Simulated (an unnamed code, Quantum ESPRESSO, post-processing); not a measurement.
# Calculated records

**Ballistic transmission: Sn chain with a S atom on top of one atom**

The cell holds 12 atoms: 11 Sn and 1 S. Its edges and angles: a = 7.500 Å, b = 7.500 Å, c = 30.250 Å, α = 90.0°, β = 90.0°, γ = 90.0°. Regions: left lead, 5 atoms (5 Sn); channel, 2 atoms (1 Sn and 1 S); right lead, 5 atoms (5 Sn). Vacuum lies along a and b. The structure is stacked along c, and the current runs across the ab planes.

- method: plane-wave DFT, PBE, GBRV ultrasoft pseudopotentials (and 3 further levels or steps)
- program: Quantum ESPRESSO 7.5, the unnamed code and post-processing
- settings of one run: cutoff 34 Ry, smearing, Marzari-Vanderbilt smearing, smearing width 0.01 Ry, SCF threshold 1.00e-7 Ry, gbrv-pbe-1.5 potentials, 1×1×3 k-mesh, mpi ranks 2, pools 1, omp threads 1
- notes: The geometry is as built, not relaxed, and the leads are short.
- conductance from T at the Fermi level, a cell (G₀ = 2e²/h): 1.39 G₀
- lead channels per spin: 3.00
- the same conductance by the unnamed code: 1.39 G₀

The junction conducts 1.39 G₀ a cell at the Fermi level (PBE, GBRV ultrasoft). At the Fermi level the junction passes 46 % of what the leads offer.

Measured cost of this study's runs, whether or not they are used above (PBE, Sn11S, 12 atoms), on shared hosts:

| program | run | k-mesh | cutoff | hardware | wall time |
| --- | --- | --- | --- | --- | --- |
| unnamed code | SCF and transmission | 1×1×4 | 420 eV | 2 threads of Arm Neoverse V1 | 2.2 min |

Each time is that of one step. Some steps read the files of earlier runs, which need not all be listed here.

[Hosts, paths, dates, database ids (printed as entryN), source tags and the programs' standing remarks are cut or masked in the printed files.]

[Maps of the electrostatic potential energy from the unnamed code leave out the sawtooth potential of an applied field or a dipole correction, so their vacuum need not be flat; planar profiles and work functions include it.]
